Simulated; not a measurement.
**Simulated XPS, UPS and emission spectra of La2In8Rh**

Wanted: projected DOS of La2In8Rh, weighted into photoemission and X-ray emission spectra, at several levels of theory.

Method: DFT, PBEsol, plane-wave PAW, default files, scalar-relativistic, in the first sound run; inputs show where later runs differ.

**1. The starting structure**

The structure is tetragonal, space group P4/mmm (No. 123). The conventional cell has a = 4.698 Å, b = 4.698 Å, c = 12.344 Å, α = 90.00°, β = 90.00°, γ = 90.00°. La has 12 In at 3.31 to 3.35 Å nearest. In has 8 In at 3.28 to 3.37 Å and 4 La at 3.32 Å nearest. In has 2 Rh at 2.76 Å and 7 In at 2.91 to 3.32 Å and 2 La at 3.31 Å nearest. Nearest to In lie 8 In at 3.32 to 3.37 Å and 4 La at 3.35 Å. Rh has 8 In at 2.76 Å nearest. Farther neighbours are not listed.

Structure file:

```cif
data_structure
_symmetry_space_group_name_H-M 'P4/mmm'
_symmetry_Int_Tables_number 123
_cell_length_a 4.6980
_cell_length_b 4.6980
_cell_length_c 12.3440
_cell_angle_alpha 90.000
_cell_angle_beta 90.000
_cell_angle_gamma 90.000
_cell_volume 272.45
loop_
_atom_site_label
_atom_site_type_symbol
_atom_site_symmetry_multiplicity
_atom_site_Wyckoff_symbol
_atom_site_fract_x
_atom_site_fract_y
_atom_site_fract_z
_atom_site_occupancy
La1 La 2 g 0.00000 0.00000 0.69373 1
In1 In 2 h 0.50000 0.50000 0.69632 1
In2 In 4 i 0.00000 0.50000 0.88212 1
In3 In 2 e 0.00000 0.50000 0.50000 1
Rh1 Rh 1 a 0.00000 0.00000 0.00000 1
```

**2. The base run**

First the ground state, then the DOS by atom and shell, which the cross sections turn into spectra. The DOS is taken on a denser mesh than the density.

input.yaml

```yaml
crystal:
  lattice:
    - [4.698, 0.0, 0.0]
    - [0.0, 4.698, 0.0]
    - [0.0, 0.0, 12.344]
  atoms:
    - { symbol: La, position: [0.0, 0.0, 0.69373] }
    - { symbol: La, position: [0.0, 0.0, 0.30627] }
    - { symbol: In, position: [0.5, 0.5, 0.69632] }
    - { symbol: In, position: [0.5, 0.5, 0.30368] }
    - { symbol: In, position: [0.0, 0.5, 0.88212] }
    - { symbol: In, position: [0.5, 0.0, 0.88212] }
    - { symbol: In, position: [0.0, 0.5, 0.11788] }
    - { symbol: In, position: [0.5, 0.0, 0.11788] }
    - { symbol: In, position: [0.0, 0.5, 0.5] }
    - { symbol: In, position: [0.5, 0.0, 0.5] }
    - { symbol: Rh, position: [0.0, 0.0, 0.0] }
kpoints:
  mp_grid: { grid: [8, 8, 4] }
  band_path:
    path:
      - [[0.0, 0.0, 0.0], [0.0, 0.5, 0.0], [0.5, 0.5, 0.0], [0.0, 0.0, 0.0], [0.0, 0.0, 0.5], [0.0, 0.5, 0.5], [0.5, 0.5, 0.5], [0.0, 0.0, 0.5]]
      - [[0.0, 0.5, 0.0], [0.0, 0.5, 0.5]]
      - [[0.5, 0.5, 0.0], [0.5, 0.5, 0.5]]
    npoints: 10
scf:
  occupations: { method: fermi_dirac, width: 0.05 }
  n_extra_bands: 26
hamiltonian:
  xc: pbesol
  pseudopotentials: { kind: paw }
output:
  forces: true
  stress: true
  dos:
    projected: true
    de: 0.05
    e_range: [-30, 12]
    nscf_kmesh: { grid: [12, 12, 6] }
  fatbands: true
  write_density: true
  write_potential: true
  elf: true
  volumetric_format: npy
```

Launch:

```sh
$ dft run input.yaml --threads 4 --pin off --max-ram 8192MiB --backend cpu --events-out ev --progress --plain --runs-dir out
```

Numbers of over 12 decimals in the logs are rounded to 6 here.

The program printed:

```text
La: projections on atomic orbitals take those of the free atom [Kr 4d10] 4f0 5s2 5p6 5d1 6s2, of charge +0.00 (hamiltonian.pseudopotentials.projection_atoms); the dataset's partial waves leave at most 1.9e-5 of an orbital's norm unspanned inside its sphere
scf.n_extra_bands = 26 over 72 filled bands (N_el = 143.0): the run solves 98 bands
Engine: dft, aarch64-unknown-linux-gnu
Pseudopotentials: kind: paw
Pseudopotential: La, paw, valence charge 11, recommended cutoff 420 eV (normal), La.paw
Pseudopotential: In, paw, valence charge 13, recommended cutoff 420 eV (normal), In.paw
Pseudopotential: Rh, paw, valence charge 17, recommended cutoff 420 eV (normal), Rh.paw
Functional definition: PBEsol
  exchange = pbesol_x
  correlation = pbesol_c
Crystal: 11 atoms, lattice volume = 272.447 Å³
Basis set: ecut = 420 eV, 5305 PW (Γ), exchange–correlation on 64×64×180 points (8 copies of the dense FFT grid, shifted against one another)
Bands: 98, of which v1, the nominal top of the filled ones, is band 72 counted from 1 (71 counted from 0)
Symmetry: 16 space group operations
Space group: P4/mmm (ITA 123), of the structure as read, at distance tolerance 6.5e-5 Å
k-points: 45 of 256
Non-local potential: La, projectors of the file, l = 0: 3, l = 1: 2, l = 2: 2, l = 3: 3
Non-local potential: In, projectors of the file, l = 0: 2, l = 1: 2, l = 2: 2, l = 3: 2
Non-local potential: Rh, projectors of the file, l = 0: 3, l = 1: 2, l = 2: 2, l = 3: 1
PAW form: soft (Blöchl's): semilocal exchange-correlation on the pseudo side does not see the compensation charge
PAW frozen core: La, regenerated for the run's functional, and the local potential with it (the file was generated under x = pbe(κ = 0.804, μ = 0.219515), c = pbe(β = 0.066725))
PAW frozen core: In, regenerated for the run's functional, and the local potential with it (the file was generated under x = pbe(κ = 0.804, μ = 0.219515), c = pbe(β = 0.066725))
PAW frozen core: Rh, regenerated for the run's functional, and the local potential with it (the file was generated under x = pbe(κ = 0.804, μ = 0.219515), c = pbe(β = 0.066725))
PAW one-centre angular grid: La, 590 points (default); XC on 64 Gauss nodes
PAW one-centre angular grid: In, 590 points (default); XC on 64 Gauss nodes
PAW one-centre angular grid: Rh, 590 points (default); XC on 64 Gauss nodes
Initial density: superposition of atomic densities (neutral atoms: chi_scale 0, normalization atom), corrected by the library's trained network
Initial wavefunctions: pseudopotential atomic-orbital guess
Functional: x = pbesol(κ = 0.804, μ = 0.123457), c = pbesol(β = 0.046)
SCF iter   1: F=—  HF=-62870.203124 eV  |F-HF|=—  |Δ(HF+E_count)|=         —  Δρ=6.43e-3  dr2=1.75e-1  ethr=1.77e-3  ⟨swp⟩=5.9  Hψ=15757  notcnv=0  defer=95
preconditioner: auto → Kerker (q_TF=auto, 2.450 Å⁻¹)  [metal: Δε(μ)=0.031 eV  Ē_g=13.444 eV  σ=0.050 eV  W_gap=0.15  n_scr=72 (ndim 8)  ℏωp=25.7 eV  f_vac=0.004  D(μ)=4.05/eV (n_scr^D=18)]
SCF iter   2: F=—  HF=-62870.180571 eV  |F-HF|=—  |Δ(HF+E_count)|=   2.26e-2  Δρ=2.62e-3  dr2=5.01e-2  ethr=1.23e-4  ⟨swp⟩=1.9  Hψ=5650  notcnv=0  defer=325
SCF iter   3: F=—  HF=-62870.173328 eV  |F-HF|=—  |Δ(HF+E_count)|=   7.24e-3  Δρ=6.42e-4  dr2=1.03e-2  ethr=3.50e-5  ⟨swp⟩=2.0  Hψ=5704  notcnv=0  defer=325
SCF iter   4: F=—  HF=-62870.172068 eV  |F-HF|=—  |Δ(HF+E_count)|=   1.26e-3  Δρ=1.93e-4  dr2=6.94e-4  ethr=7.22e-6  ⟨swp⟩=2.0  Hψ=4963  notcnv=0  defer=325
SCF iter   5: F=—  HF=-62870.172011 eV  |F-HF|=—  |Δ(HF+E_count)|=   5.70e-5  Δρ=9.24e-5  dr2=7.24e-5  ethr=4.85e-7  ⟨swp⟩=2.0  Hψ=4730  notcnv=0  defer=325
SCF iter   6: F=—  HF=-62870.172153 eV  |F-HF|=—  |Δ(HF+E_count)|=   1.42e-4  Δρ=3.42e-5  dr2=8.78e-6  ethr=5.06e-8  ⟨swp⟩=2.2  Hψ=6294  notcnv=0  defer=563
SCF iter   7: F=—  HF=-62870.172153 eV  |F-HF|=—  |Δ(HF+E_count)|=   1.61e-7  Δρ=1.12e-5  dr2=9.99e-7  ethr=6.14e-9  ⟨swp⟩=2.0  Hψ=5211  notcnv=0  defer=593
SCF iter   8: F=—  HF=-62870.172153 eV  |F-HF|=—  |Δ(HF+E_count)|=   6.75e-8  Δρ=4.33e-6  dr2=1.11e-7  ethr=6.99e-10  ⟨swp⟩=2.0  Hψ=4847  notcnv=0  defer=617
SCF iter   9: F=-62870.172153 eV  HF=-62870.172153 eV  |F-HF|=2.06e-9  |Δ(HF+E_count)|=   1.43e-9  Δρ=1.16e-6  dr2=5.23e-9  ethr=6.99e-11  ⟨swp⟩=13.6  Hψ=31199  notcnv=0
SCF 1 converged in 9 iterations: F = -62870.172153 eV  dr2 = 5.23e-9
  greatest PAW one-centre occupation: 1.000 electrons in one spin orbital (limit 2), on the Rh atom at site 10 (counted from 0), in its partial waves of l = 0
NSCF: frozen V_eff on 93 k-points
NSCF: frozen V_eff on 112 k-points
SCF converged after 9 iterations
Free energy (F): -62870.172153 eV
Harris-Foulkes:  -62870.172153 eV  (|F-HF|=2.06e-9)
Internal energy: -62870.138135 eV  (E = F + TS)
E sigma→0 (E₀):  -62870.155144 eV
Entropy (-TS):   -0.034018 eV (-3.093 meV/atom)
Fermi energy:    11.897753 eV
--- Per-component energies (eV) ---
  E_band       = -329.112474
  E_kinetic    = 2908.428296
  E_local      = -12494.247430  (includes V_loc(G=0)·N_el)
  E_nonlocal   = 3490.901488
  E_hartree    = 4978.205740
  E_xc         = -2213.030003
  E_vxc        = -1381.362043  (∫ρ·V_xc dr)
  E_paw        = -46843.746438  (= ΣΔE_a)
  E_vpaw       = -2809.245394  (= ΣTr[D̂ρ^β])
  E_aug_tail   = 0.001021  (compensation charges beyond the density's cutoff)
  E_ewald      = -12699.153248
  E_core_change = 2.502439  (= ΣΔE_core)
  E_smearing   = -0.034018  (= −TS)
  E_closure    = 0.000000  (closes the sum)
  Σ components = -62870.172153   (vs F -62870.172153, Δ=0.00e0)
--- Forces (eV/Å), atoms counted from 1 ---
  atom   1  La     0.00000000     0.00000000     0.10024655
  atom   2  La     0.00000000     0.00000000    -0.10024655
  atom   3  In     0.00000000     0.00000000    -0.06628643
  atom   4  In     0.00000000     0.00000000     0.06628643
  atom   5  In     0.00000000     0.00000000    -0.11481918
  atom   6  In     0.00000000     0.00000000    -0.11481918
  atom   7  In     0.00000000     0.00000000     0.11481918
  atom   8  In     0.00000000     0.00000000     0.11481918
  atom   9  In     0.00000000     0.00000000     0.00000000
  atom  10  In    -0.00000000     0.00000000     0.00000000
  atom  11  Rh    -0.00000000    -0.00000000     0.00000000
  max |Σ_I F_I| component: 4.16e-17 eV/Å
--- Stress (GPa, compression-positive) ---
       -1.033158       0.000000       0.000000
        0.000000      -1.033158       0.000000
        0.000000       0.000000      -0.773338
  P = ⅓ Tr σ = -0.9466 GPa (-9.466 kbar)
--- Band table (eV; the first three rows and the last of 45) ---
  k-point 0: bands = [... 68 lower, 11.2180, 11.6974, 11.8044, 12.3905, 12.3905, 12.4167, 13.3081, 13.3081, ... 22 higher]
  k-point 1: bands = [... 68 lower, 10.9581, 10.9971, 12.3455, 12.3455, 12.5143, 12.5987, 13.1565, 13.1565, ... 22 higher]
  k-point 2: bands = [... 68 lower, 10.7276, 10.7276, 12.3026, 12.3026, 12.5838, 13.0955, 13.0955, 13.2825, ... 22 higher]
  k-point 44: bands = [... 68 lower, 10.5281, 10.5281, 10.6020, 11.1621, 11.2359, 11.2359, 12.7581, 13.5115, ... 22 higher]
```

Run time: 80 s. Hardware: 4 threads of Arm Neoverse V2, shared host; peak memory 2.2 GiB.

The column dr2 measures how far the density is from self-consistency, as an energy; F and HF (Harris–Foulkes) agree once it is small.

This step gave:

* free energy: -62870.1722 eV
* energy at zero smearing: -62870.1551 eV
* smearing term TS: 0.03402 eV
* Fermi energy: 11.90 eV
* symmetry operations: 16
* pressure: -0.9466 GPa
* zero of energy: Fermi level
* share of occupied states in no projected shell: 0.0014 of the occupied states in the window
* DOS at the Fermi level: 4.402 states/eV/cell

Electronic bands along the path, in eV, zero at the Fermi level; # counts the bands kept:

| point | #16 | #17 | #18 | #19 | #20 | #21 | #22 | #23 |
| --- | --- | --- | --- | --- | --- | --- | --- | --- |
| Γ | -1.11 | -0.65 | -0.17 | -0.07 | 0.52 | 0.52 | 0.55 | 1.44 |
| halfway | -0.78 | -0.78 | -0.43 | -0.22 | -0.02 | 0.57 | 0.83 | 1.06 |
| X | -1.14 | -0.79 | -0.36 | 0.05 | 0.81 | 0.92 | 0.94 | 1.11 |
| halfway | -1.43 | -1.32 | -1.30 | -0.73 | -0.72 | -0.19 | 0.45 | 1.08 |
| M | -1.42 | -1.42 | -1.24 | -1.17 | -1.17 | -0.79 | -0.79 | 0.46 |
| halfway | -1.29 | -0.89 | -0.45 | -0.40 | -0.38 | 0.32 | 1.15 | 1.33 |
| Γ | -1.11 | -0.65 | -0.17 | -0.07 | 0.52 | 0.52 | 0.55 | 1.44 |
| halfway | -1.12 | -0.91 | -0.88 | 0.47 | 0.47 | 0.64 | 0.73 | 1.28 |
| Z | -1.22 | -1.14 | -1.14 | 0.43 | 0.43 | 0.71 | 1.22 | 1.22 |
| halfway | -0.94 | -0.87 | -0.03 | 0.10 | 0.24 | 0.25 | 0.68 | 0.98 |
| R | -1.19 | -0.72 | -0.58 | 0.02 | 0.16 | 0.65 | 1.01 | 1.52 |
| halfway | -1.44 | -1.29 | -1.17 | -0.87 | -0.61 | 0.21 | 0.30 | 0.61 |
| A | -1.35 | -1.34 | -1.34 | -1.27 | -0.71 | -0.64 | -0.64 | 0.89 |
| halfway | -1.42 | -1.10 | -1.01 | -0.47 | 0.16 | 0.43 | 1.04 | 1.07 |
| Z | -1.22 | -1.14 | -1.14 | 0.43 | 0.43 | 0.71 | 1.22 | 1.22 |
| jump to X | -1.14 | -0.79 | -0.36 | 0.05 | 0.81 | 0.92 | 0.94 | 1.11 |
| halfway | -1.18 | -0.75 | -0.29 | -0.24 | 0.57 | 0.69 | 0.99 | 1.34 |
| R | -1.19 | -0.72 | -0.58 | 0.02 | 0.16 | 0.65 | 1.01 | 1.52 |
| jump to M | -1.42 | -1.42 | -1.24 | -1.17 | -1.17 | -0.79 | -0.79 | 0.46 |
| halfway | -1.40 | -1.40 | -1.25 | -1.25 | -0.89 | -0.71 | -0.71 | 0.62 |
| A | -1.35 | -1.34 | -1.34 | -1.27 | -0.71 | -0.64 | -0.64 | 0.89 |

Of the projections kept (La s, La d, La f, In s, In p, Rh s, Rh d, not projected), the largest for each band there; the rest of the weight can lie on other orbitals:

```
point        #16        #17        #18        #19        #20        #21        #22        #23
    Γ  In p 0.82  In s 0.47  In p 0.53  In p 0.33  In p 0.59  In p 0.59  In s 0.29  La f 0.64
    X  In p 0.47  La d 0.53  In p 0.51  In p 0.43  La f 0.26  In p 0.68  La f 0.29  La f 0.35
    M  Rh d 0.51  Rh d 0.51  In p 0.80  In p 0.79  In p 0.79  In p 0.47  In p 0.47  In p 0.49
    Γ  In p 0.82  In s 0.47  In p 0.53  In p 0.33  In p 0.59  In p 0.59  In s 0.29  La f 0.64
    Z  In p 0.57  In p 0.72  In p 0.72  In p 0.53  In p 0.53  In s 0.27  La f 0.45  La f 0.45
    R  La d 0.60  La d 0.50  Rh d 0.41  In p 0.65  La d 0.52  In p 0.49  In p 0.44  La f 0.62
```

The DOS has structure finer than the step of the table below, so its rows give means over 1 eV, whole bins alone (the curve runs from -17.9 to 3.08 eV). Peaks (eV: height): total -16.3: 78.8, -14.2: 227, 2.2: 74.2; In 5p -16.3: 3.39, -2.3: 3.78, -1.2: 5.41, 0.8: 3.67; In 5s -6.5: 2.00, -4.7: 3.31, 0.8: 1.17, 2.9: 1.84; Rh 4d -2.6: 5.23, -2.2: 5.22, -1.9: 4.15, 2.0: 0.818; La 5d -1.2: 2.52, 2.3: 3.69, 2.9: 5.37.

* holds the states left over by the projection beside any projected weight of its own. Table of DOS by E, zero at the Fermi level; means over each step; 7 of 12 lines; values in states/eV/cell:

```
E (eV)  total   In 5p    In 5s    Rh 4d    La 5d    La 4f    La 6s
   -17  0.472  0.0224  0.00818   9.2e-5   3.1e-4        0   5.6e-4
   -16   11.5   0.509   0.0909  0.00232  0.00734   2.9e-4  0.00800
   -15   8.38  0.0199  0.00954  0.00891   0.0106  0.00108  0.00211
   -14   71.6   0.135   0.0512   0.0437   0.0865  0.00855   0.0165
   -13      0       0        0        0        0        0        0
   -12      0       0        0        0        0        0        0
   -11      0       0        0        0        0        0        0
   -10      0       0        0        0        0        0        0
    -9  0.298  0.0414    0.156   4.2e-4   1.0e-3        0   0.0535
    -8   1.31   0.333    0.654  0.00405   0.0181   1.7e-4    0.176
    -7   2.58   0.851     1.26   0.0246    0.108  0.00104    0.166
    -6   3.48    1.11     1.69    0.141    0.317  0.00283   0.0691
    -5   4.12    1.10     1.99    0.337    0.435   0.0124    0.108
    -4   3.40   0.891     1.54    0.371    0.439   0.0216   0.0271
    -3   5.24    1.66    0.615     2.37    0.343   0.0249   0.0937
    -2   8.06    2.75    0.379     3.61    0.962   0.0416   0.0782
    -1   8.21    4.16    0.335     1.36     1.96    0.115   0.0449
     0   4.70    2.14    0.535    0.412     1.13    0.346   0.0353
     1   6.04    2.36    0.734    0.324    0.995     1.42   0.0439
     2   26.4    2.13    0.514    0.375     2.03     20.9   0.0650
```

Sums over each group's atoms; a table of it gives point samples, which can step over narrow peaks. Table of DOS of the group by E, zero at the Fermi level; 7 of 16 lines; values in states/eV:

```
E (eV)  Rh11: Rh 4d  In5: In 5p  La1: La 5d  In5: In 5s  In9: In 5p  In3: In 5p  In9: In 5s
   -15            0           0           0           0           0           0           0
   -14       0.0145      0.0411      0.0196      0.0134      0.0158      0.0122     0.00361
   -13            0           0           0           0           0           0           0
   -12            0           0           0           0           0           0           0
   -11            0           0           0           0           0           0           0
   -10            0           0           0           0           0           0           0
    -9       1.9e-4     0.00807      1.7e-4      0.0586     0.00126     0.00358     0.00604
    -8      0.00332       0.227      0.0159       0.406      0.0354      0.0624       0.129
    -7       0.0197       0.449      0.0992       0.611       0.227       0.176       0.333
    -6        0.151       0.664       0.349        1.16       0.181       0.261       0.225
    -5        0.340       0.567       0.462       0.783       0.316       0.282       0.785
    -4        0.346       0.372       0.411       0.527       0.231       0.185       0.402
    -3         2.23        1.37       0.309       0.154       0.152       0.194       0.260
    -2         3.46        1.05       0.769       0.176       0.413       0.524      0.0588
    -1         1.20        1.90        2.20       0.171        1.19        1.44      0.0509
     0        0.394       0.935        1.05       0.185       0.612       0.491       0.232
     1        0.337        1.19        1.05       0.397       0.694       0.601       0.138
     2        0.518        1.23        1.94       0.339       0.405       0.317      0.0853
```

Simulated valence spectra by photon energy, shown to 13 eV, since a deeper line would dwarf them at some energies; the 100 % can be that line's tail at the edge; this run's widths, added to any smearing of the DOS itself: Gaussian 0.2 eV, Lorentzian 0.1 eV. The intensity by binding energy, zero at the Fermi level; values in % of the maximum within 13 eV:

```csv
binding energy (eV),21.2 eV,150 eV,900 eV,1486.7 eV,5950 eV
-1.0,0.693,1.02,0.799,0.841,1.08
-0.5,1.40,2.22,1.39,1.47,2.00
0.0,16.4,38.1,14.1,14.9,23.4
0.5,40.5,56.3,30.2,32.8,48.7
1.0,68.0,66.1,50.5,54.9,76.9
1.5,82.7,80.9,72.1,75.4,92.5
2.0,83.5,83.2,81.9,81.8,80.5
2.5,86.7,89.2,88.8,88.6,87.7
3.0,50.8,56.8,54.1,55.0,64.0
3.5,19.4,25.2,21.0,23.4,44.8
4.0,16.4,22.5,18.7,21.9,49.3
4.5,20.1,29.4,25.0,29.9,73.8
5.0,16.6,24.0,21.2,25.9,66.4
5.5,11.0,16.0,14.7,18.3,49.1
6.0,11.2,16.6,15.5,19.7,55.7
6.5,7.79,14.5,13.1,17.3,54.1
7.0,4.07,10.3,9.17,12.4,40.8
7.5,2.24,7.46,6.71,9.02,29.9
8.0,1.18,5.47,5.08,6.74,22.0
8.5,0.595,3.79,3.83,4.91,14.8
9.0,0.193,1.57,2.31,2.60,4.78
9.5,0.118,1.15,2.25,2.35,2.56
10.0,0.0952,1.32,2.71,2.80,2.80
10.5,0.0801,1.61,3.41,3.51,3.36
11.0,0.0689,2.08,4.47,4.60,4.27
11.5,-,2.83,6.18,6.34,5.77
12.0,-,4.15,9.16,9.38,8.39
12.5,-,6.78,15.1,15.4,13.6
```

Maxima picked by a test of local sharpness, so broad peaks and shoulders can be missing; peaks within 0.45 eV of a curve's cut are left out. Valence peaks, by row:

```
photon energy (eV)  binding energy (eV)  height (% of the maximum within 13 eV)  main shell  its share (%)
              21.2                  5.9                                   11.52       La 5d          55.44
              21.2                  4.7                                    23.4       La 5d          48.26
              21.2                 2.25                                     100       Rh 4d          79.78
              21.2                  1.5                                   82.87       Rh 4d           55.4
               150                16.35                                   436.1       La 5p          93.07
               150                14.25                                    2339       In 4d          99.62
               150                  5.9                                   17.17       In 5s           50.9
               150                 5.65                                   16.64       In 5s           47.5
               150                  4.7                                      34       In 5s          39.44
               150                 2.25                                     100       Rh 4d          80.89
               150                  1.5                                   81.11       Rh 4d          57.39
               150                  0.2                                   63.36       La 4f          70.75
               900                16.35                                   426.3       La 5p          85.43
               900                14.25                                    5308       In 4d           99.9
               900                  5.9                                   15.98       In 5s          39.62
               900                  4.7                                   29.42       Rh 4d          34.21
               900                 2.25                                     100       Rh 4d          84.48
               900                 1.55                                   72.79       Rh 4d          68.76
              1487                16.35                                   611.8       La 5p          89.39
              1487                14.25                                    5401       In 4d          99.88
              1487                  5.9                                   20.21       In 5s          46.31
              1487                  4.7                                   35.44       In 5s          40.54
              1487                  2.3                                     100       Rh 4d          80.39
              1487                 1.55                                   75.76       Rh 4d          63.05
              5950                16.35                                    1912       La 5p          96.43
              5950                14.25                                    4539       In 4d          99.72
              5950                 6.45                                   55.65       In 5s          71.74
              5950                 5.95                                   56.82       In 5s          71.15
              5950                  4.7                                    88.8       In 5s          69.96
              5950                  2.3                                     100       Rh 4d          56.64
              5950                 1.35                                   94.33       In 5p          38.39
```

(Part 1 of 4 ends here.)

[Logs are printed without paths, hosts, clocks, repeated set-up lines and the standing remarks that a program may print on its own settings, such as how far it seeks lower states.]

[Hosts, paths, dates, database ids (printed as entryN), source tags and the programs' standing remarks are cut or masked in the printed files.]

[Maps of the electrostatic potential energy from the program leave out the sawtooth potential of an applied field or a dipole correction, so their vacuum need not be flat; work functions include it.]

[Peak lists hold at most the 14 tallest peaks of each spectrum; further lines can be left out.]
